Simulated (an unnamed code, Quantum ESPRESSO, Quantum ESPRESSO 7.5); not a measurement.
## Complex bands of PbSe, rock salt type, lattice constant set to 6.299 Å

Wanted: the complex band structure of PbSe, rock salt type, lattice constant set to 6.299 Å, as for a tunnel barrier.

Calculated with Quantum ESPRESSO 7.5; plane-wave DFT, LDA, GBRV ultrasoft pseudopotentials (cross-check by the unnamed code with PAW datasets).

Report form: the programs' logs are mostly left out.

## Step 1: Set-up

Symmetry: Fm-3m, No. 225, cubic system. Conventional cell: a = 6.299 Å, b = 6.299 Å, c = 6.299 Å, α = 90.00°, β = 90.00°, γ = 90.00°. Nearest to Pb lie 6 Se at 3.15 Å. Se has 6 Pb at 3.15 Å nearest. Farther neighbours and most contacts between anions are not listed.

## Step 2: SCF with pw.x

pwcond needs a cell whose third axis lies along the current and stands perpendicular to the other two.

Input file scf.in:

```
&control
  prefix = 'scf'
  outdir = './out'
  pseudo_dir = './pseudo'
  calculation = 'scf'
  tprnfor = .true.
/
&system
  ibrav = 0
  nat = 4
  ntyp = 2
  ecutwfc = 40
  ecutrho = 200
  occupations = 'fixed'
  nbnd = 24
/
&electrons
  conv_thr = 1e-09
  mixing_beta = 0.6
  electron_maxstep = 120
/
ATOMIC_SPECIES
  Pb  207.2000  pb_lda_v1.uspp.F.UPF
  Se  78.9710  se_lda_v1.uspp.F.UPF
CELL_PARAMETERS angstrom
  4.45406561469406 0.00000000000000 0.00000000000000
  0.00000000000000 4.45406561469406 0.00000000000000
  0.00000000000000 0.00000000000000 6.29900000000000
ATOMIC_POSITIONS crystal
  Pb  0.000000000000 0.000000000000 0.000000000000
  Se  0.500000000000 0.500000000000 0.000000000000
  Pb  0.500000000000 0.500000000000 0.500000000000
  Se  0.000000000000 0.000000000000 0.500000000000
K_POINTS automatic
  6 6 4 0 0 0
```

Launch:

```console
OMP_NUM_THREADS=1 mpirun -n 2 pw.x -nk 2 -in scf.in > scf.out
```

Run time: 22 s. Hardware: 2 MPI ranks of Intel Xeon Platinum 8488C (Sapphire Rapids), shared host; peak memory 0.3 GiB; 43 s of CPU time.

Numbers from this step:

```
free energy                          : -5640.4759 eV
valence top, on the run's zero       : 6.499 eV
conduction bottom, on the run's zero : 6.926 eV
gap by band count                    : 0.4270 eV
```

The program's own clock; routines nest. Time by routine:

```
     routine  wall time (s)  calls
       PWSCF           21.1      1
   electrons          18.87      1
     c_bands          14.58     11
     cegterg          12.06    165
       h_psi           8.62    937
        fftw           6.76  27508
    vloc_psi           6.73    937
    sum_band           3.09     11
    init_run           1.76      1
      calbec           1.33   1162
        newd           1.21     11
h_psi:calbec           0.97    937
  add_vuspsi           0.82    937
       s_psi           0.79    937
```

The run needed 10 iterations to bring the estimated error under 1e-09 Ry.

## Step 3: Complex band structure

ikind = 0 solves one period of the crystal for all kz, real and complex, at each energy and k across. ewind and epsproj trim the two-dimensional plane-wave basis; nz1 sets the subslabs.

Input file cbs.in:

```
&inputcond
  outdir = './out'
  prefixl = 'scf'
  band_file = 'cbs'
  ikind = 0
  ewind = 4.0
  epsproj = 1e-05
  nz1 = 7
  energy0 = 7.44
  denergy = -0.24
/
4
  0.00000000 0.00000000 1.00000000
  0.50000000 0.00000000 1.00000000
  0.50000000 0.50000000 1.00000000
  0.25000000 0.00000000 1.00000000
40
```

Launch:

```console
OMP_NUM_THREADS=1 mpirun -n 2 pwcond.x -in cbs.in > cbs.out
```

It took 2.9 min on 2 MPI ranks; peak memory 0.16 GiB.

Numbers from this step:

- peak of the smallest κ at the zone centre: 0.124 Å⁻¹
- energy of the peak at the zone centre: 0.48 eV
- peak of the smallest κ at (1/2, 0): 0.058 Å⁻¹
- peak of the smallest κ at (1/2, 1/2): 0.118 Å⁻¹
- peak of the smallest κ at (1/4, 0): 0.106 Å⁻¹

K across = (0, 0) in the cell's reciprocal vectors; values within 0.0025 1/Å of each other count once, columns are sorted by size at each energy, a dash where no further value was kept. Im kz of the slowest decaying states against energy, zero at the highest filled level of the SCF mesh:

```
energy (eV)  decay 1 (Å⁻¹)  decay 2 (Å⁻¹)  decay 3 (Å⁻¹)
      -1.92          0.187           1.07           1.38
      -1.68          0.139           1.04           1.35
      -1.44          0.041           1.02           1.31
      -1.20          0.239          0.993           1.28
      -0.96          0.336          0.965           1.25
      -0.72          0.404          0.935           1.22
      -0.48           0.05          0.458          0.902
      -0.24           0.09          0.504          0.866
       0.00          0.109          0.548          0.824
       0.24          0.119          0.599          0.769
       0.72          0.124          0.672           1.01
       0.96          0.119          0.663          0.973
       1.20          0.109          0.651          0.934
       1.44          0.094          0.638          0.893
       1.68          0.068          0.623           0.85
       1.92          0.605          0.806           1.81
       2.16          0.586          0.758           1.79
       2.40          0.564          0.708           1.74
       2.64           0.54          0.654           1.65
       2.88          0.512          0.596           1.58
       3.12          0.481          0.531           1.51
       3.36          0.444          0.457           1.45
       3.60          0.369          0.401           1.39
       3.84          0.252          0.348           1.34
       4.08          0.275           1.29           1.39
       4.32          0.143           1.24           1.35
       4.56          0.041          0.145           1.19
       4.80          0.075          0.216           1.14
       5.28          0.078          0.109          0.239
       5.52          0.118          0.227          0.233
       5.76          0.068          0.124          0.218
       6.00          0.118          0.128          0.197
       6.24           0.13           0.15          0.167
       6.48          0.124          0.129          0.174
       6.72          0.035          0.125          0.193
       6.96          0.083          0.118          0.209
       7.20          0.102          0.107          0.222
       7.44          0.115          0.144          0.234
```

K across = (0, 0) in the cell's reciprocal vectors. Table of Re kz of states that move upwards by energy, zero at the highest filled level of the SCF mesh:

```
energy (eV)  channel 1 (Å⁻¹)  channel 2 (Å⁻¹)  channel 3 (Å⁻¹)  channel 4 (Å⁻¹)
      -1.92           -0.419           -0.419            0.425                -
      -1.20           -0.486            0.134                -                -
      -0.48                -                -                -                -
       0.00                -                -                -                -
       0.72                -                -                -                -
       1.44                -                -                -                -
       2.16           -0.309            0.470                -                -
       2.88           -0.428           -0.222                -                -
       3.36           -0.372           -0.172                -                -
       4.08           -0.290          -0.0918           0.0956                -
       4.80           -0.360           -0.360           -0.201            0.478
       5.52           -0.326          -0.0739                -                -
       6.00           -0.218                -                -                -
       6.72          -0.0293                -                -                -
       7.44            0.221            0.221                -                -
```

K across = (1/2, 0) in the cell's reciprocal vectors; values within 0.0025 1/Å of each other count once, columns are sorted by size at each energy, a dash where no further value was kept. The Im kz of the slowest decaying states by energy, zero at the highest filled level of the SCF mesh:

```
energy (eV)  decay 1 (Å⁻¹)  decay 2 (Å⁻¹)  decay 3 (Å⁻¹)
      -1.92          0.593          0.638           1.82
      -1.68          0.515          0.582            1.8
      -1.44          0.405          0.518           1.78
      -1.20          0.152          0.443           1.75
      -0.96          0.054          0.226          0.348
      -0.72          0.101          0.207          0.358
      -0.48           0.13          0.407           1.69
      -0.24          0.157           0.43           1.66
       0.00          0.007          0.181          0.437
       0.24          0.058          0.187          0.435
       0.72          0.158          0.405           1.57
       0.96          0.141          0.378           1.55
       1.20          0.123          0.339           1.53
       1.44          0.066            0.1          0.284
       1.68          0.065          0.182          0.192
       1.92          0.237           1.46           1.70
       2.16          0.273           1.44           1.69
       2.40           0.18          0.299           1.42
       2.64          0.264          0.317           1.39
       2.88          0.312          0.329           1.37
       3.12          0.336          0.345           1.34
       3.36           0.34          0.368           1.32
       3.60          0.339          0.384           1.29
       3.84          0.336          0.395           1.27
       4.08          0.328          0.403           1.24
       4.32          0.317          0.407           1.22
       4.56            0.1          0.299          0.409
       4.80          0.164          0.269          0.408
       5.28           0.23            0.4           1.10
       5.52          0.231          0.393           1.07
       5.76          0.229          0.384           1.04
       6.00          0.223          0.372           1.01
       6.24          0.215          0.359          0.978
       6.48          0.204          0.343          0.943
       6.72          0.189          0.325          0.908
       6.96          0.169          0.303           0.87
       7.20          0.141          0.279           0.83
       7.44          0.111          0.249          0.789
```

K across = (1/2, 1/2) in the cell's reciprocal vectors; values within 0.0025 1/Å of each other count once, columns are sorted by size at each energy, a dash where no further value was kept. Table of Im kz of the slowest decaying states by energy, zero at the highest filled level of the SCF mesh:

```
energy (eV)  decay 1 (Å⁻¹)  decay 2 (Å⁻¹)  decay 3 (Å⁻¹)
      -1.92          0.324           1.18           1.82
      -1.68          0.359           1.16           1.81
      -1.44          0.387           1.14           1.80
      -1.20          0.408           1.12           1.78
      -0.96          0.425           1.10           1.77
      -0.72          0.438           1.08           1.75
      -0.48          0.039          0.447           1.06
      -0.24          0.081          0.454           1.04
       0.00          0.101          0.459           1.02
       0.24          0.112          0.461          0.997
       0.72          0.118           0.46          0.947
       0.96          0.114          0.457          0.921
       1.20          0.105          0.452          0.894
       1.44           0.09          0.445          0.865
       1.68          0.066          0.437          0.834
       1.92          0.427          0.802           1.57
       2.16          0.414          0.768           1.55
       2.40            0.4          0.732           1.53
       2.64          0.383          0.693           1.52
       2.88          0.362          0.651           1.50
       3.12          0.337          0.605           1.48
       3.36          0.306          0.555           1.46
       3.60          0.262          0.501           1.44
       3.84          0.191          0.443           1.42
       4.08          0.385           1.40           1.54
       4.32          0.329           1.38           1.53
       4.56          0.275           1.36           1.52
       4.80          0.218           1.34           1.51
       5.28          0.029           1.30           1.51
       5.52          0.085           1.27           1.51
       5.76          0.113          0.158           1.25
       6.00          0.134          0.273           1.23
       6.24          0.149          0.343           1.20
       6.48          0.162          0.395           1.18
       6.72          0.171          0.437           1.15
       6.96          0.179           0.47           1.13
       7.20          0.184          0.499           1.10
       7.44          0.199          0.524           1.07
```

K across = (1/4, 0) in the cell's reciprocal vectors; values within 0.0025 1/Å of each other count once, columns are sorted by size at each energy, a dash where no further value was kept. Table of Im kz of the slowest decaying states by energy, zero at the highest filled level of the SCF mesh:

```
energy (eV)  decay 1 (Å⁻¹)  decay 2 (Å⁻¹)  decay 3 (Å⁻¹)
      -1.92          0.074          0.934           0.95
      -1.68          0.901          0.918           1.50
      -1.20          0.038          0.825          0.846
      -0.96          0.066          0.236          0.778
      -0.72          0.114          0.381           0.72
      -0.24          0.076          0.383           0.58
       0.00          0.096          0.519          0.583
       0.24          0.104          0.517           0.58
       0.72          0.101          0.495          0.562
       0.96          0.088          0.477          0.548
       1.20          0.064          0.453           0.53
       1.68          0.388          0.483           1.09
       1.92          0.341          0.451           1.05
       2.16          0.272          0.413           1.02
       2.64          0.073           0.28          0.294
       2.88          0.152          0.313          0.901
       3.36          0.073          0.309          0.333
       3.60          0.193          0.332          0.336
       3.84          0.258          0.327           0.35
       4.32          0.062          0.263          0.303
       4.56           0.11          0.283          0.311
       4.80          0.148          0.254          0.345
       5.28           0.07          0.196          0.327
       5.52          0.122          0.187          0.312
       5.76           0.13          0.173          0.258
       6.24          0.121          0.234          0.245
       6.48          0.042          0.212          0.251
       6.72          0.053          0.076          0.171
       7.20          0.106          0.133          0.268
       7.44          0.123           0.13          0.271
```

The program's own clock; routines nest. Time by routine:

```
     routine  wall time (s)  calls
      PWCOND          176.1      1
scatter_forw          112.6    160
      compbs          60.68    160
    compbs_2          57.13    160
       local           1.98      4
        init           0.81      1
       poten           0.13      1
```

## Step 4: Complex band structure, with epsproj = 0.01

A sensitivity test on the input.

cbs.w.in, as its differences from the input of step 3:

```diff
@@ -3,6 +3,6 @@
   prefixl = 'scf'
-  band_file = 'cbs'
+  band_file = 'cbs.w'
   ikind = 0
   ewind = 4.0
-  epsproj = 1e-05
+  epsproj = 0.01
   nz1 = 7
```

Launch:

```console
OMP_NUM_THREADS=1 mpirun -n 2 pwcond.x -in cbs.w.in > cbs.w.out
```

Run time: 61 s. Hardware: 2 MPI ranks; peak memory 0.13 GiB.

The changed values were drawn from a wide range, not chosen for quality; the comparison shows what they did here together.

Beside the run it was changed from:

```
                                       quantity  this run  unchanged run  difference
peak of the smallest κ at the zone centre (Å⁻¹)     0.124          0.124           0
       peak of the smallest κ at (1/2, 0) (Å⁻¹)     0.059          0.058      1.0e-3
     peak of the smallest κ at (1/2, 1/2) (Å⁻¹)     0.117          0.118     -1.0e-3
                                  wall time (s)        61            177
```

The physical values in this table move by up to 1.7 %.

## Step 5: Complex band structure, with ikind = 1

Another try, with an input changed as a hurried user might.

cbs.bad.in, as its differences from the input of step 3:

```diff
@@ -3,4 +3,4 @@
   prefixl = 'scf'
-  band_file = 'cbs'
-  ikind = 0
+  tran_file = 'cbs.bad.dat'
+  ikind = 1
   ewind = 4.0
```

Launch:

```console
OMP_NUM_THREADS=1 mpirun -n 2 pwcond.x -in cbs.bad.in > cbs.bad.out
```

Wall time 1.8 s (2 MPI ranks); peak memory 0.1 GiB.

The input was rejected at the start.

The fault put into the input: a transmission asked without a scattering region (inputcond.ikind = 1).

The message: “do_cond (1): different cut-offs on left lead and scattering region”. ikind = 1 needs a scattering region, which this input doesn't give; ikind = 0 solves the crystal alone.

[end of part 1 of 2]

[Logs are printed without paths, hosts, clocks, repeated set-up lines and the standing remarks that a program may print on its own settings, such as how far it seeks lower states.]

[Hosts, paths, dates, database ids (printed as entryN), source tags and the programs' standing remarks are cut or masked in the printed files.]

[Maps of the electrostatic potential energy from the unnamed code leave out the sawtooth potential of an applied field or a dipole correction, so their vacuum need not be flat; planar profiles and work functions include it.]
